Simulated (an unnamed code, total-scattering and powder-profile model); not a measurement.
## NaSrSCl: what the settings do to G(r)

Space group P4/nmm (no. 129, origin choice 1), a = 4.5043 Å, c = 10.0637 Å.

```
site  atom    x  y       z
  2c    Sr  1/2  0  0.1829
  2a    Cl    0  0       0
  2c     S  1/2  0  0.6678
  2b    Na    0  0     1/2
```

A made-up structure: cell and coordinates come from a PBE relaxation of a made-up starting structure.

G(r) = 4πr[ρ(r) − ρ₀] is calculated in real space: each pair gives a Gaussian of variance (Ui + Uj)(1 − δ₂/r² + Qbroad²r²) and weight bi bj/⟨b⟩², damped by exp(−(Qdamp r)²/2) and cut at Qmax. Base settings: neutron weights, Uiso Sr 0.0084, Cl 0.0114, S 0.0108, Na 0.0125 Å², Qmax 30 Å⁻¹, Qdamp 0.01 Å⁻¹, Qbroad 0.01 Å⁻¹, δ₂ 2.5 Å², r up to 10.0 Å.

Maxima of clear prominence from the shortest distance on (24 at most), r in Å (G in Å⁻²): 2.91 (4.1), 3.96 (0.2), 4.51 (1.1), 5.35 (2.6), 5.99 (1.8), 7.09 (2.6), 8.39 (2.1), 9.58 (2.9).

Change: the S site 3 moved by 0.1323 Å.

Maxima: 2.92 (3.9), 4.50 (1.2), 5.35 (2.6), 6.00 (1.4), 7.06 (2.6), 8.34 (2.1), 9.57 (2.5). Against the base, the maximum nearest 2.91 Å goes from 4.1 to 3.9 Å⁻² (shells may merge or split there), the r.m.s. of G beyond 7.0 Å goes from 1.88 to 1.71 and the largest change of G is -0.6 Å⁻², at 8.6 Å. Distances to the moved atoms change, so their peaks shift or split.

Run time: 15 s on 4 threads of Arm Neoverse V1, shared host (unnamed code, cell relaxation, PBE, NaSrSCl, 8 atoms, k-mesh 6×6×3, cutoff 420 eV).

[Logs are printed without paths, hosts, clocks, repeated set-up lines and the standing remarks that a program may print on its own settings, such as how far it seeks lower states.]

[A formula made up here can match a known compound.]
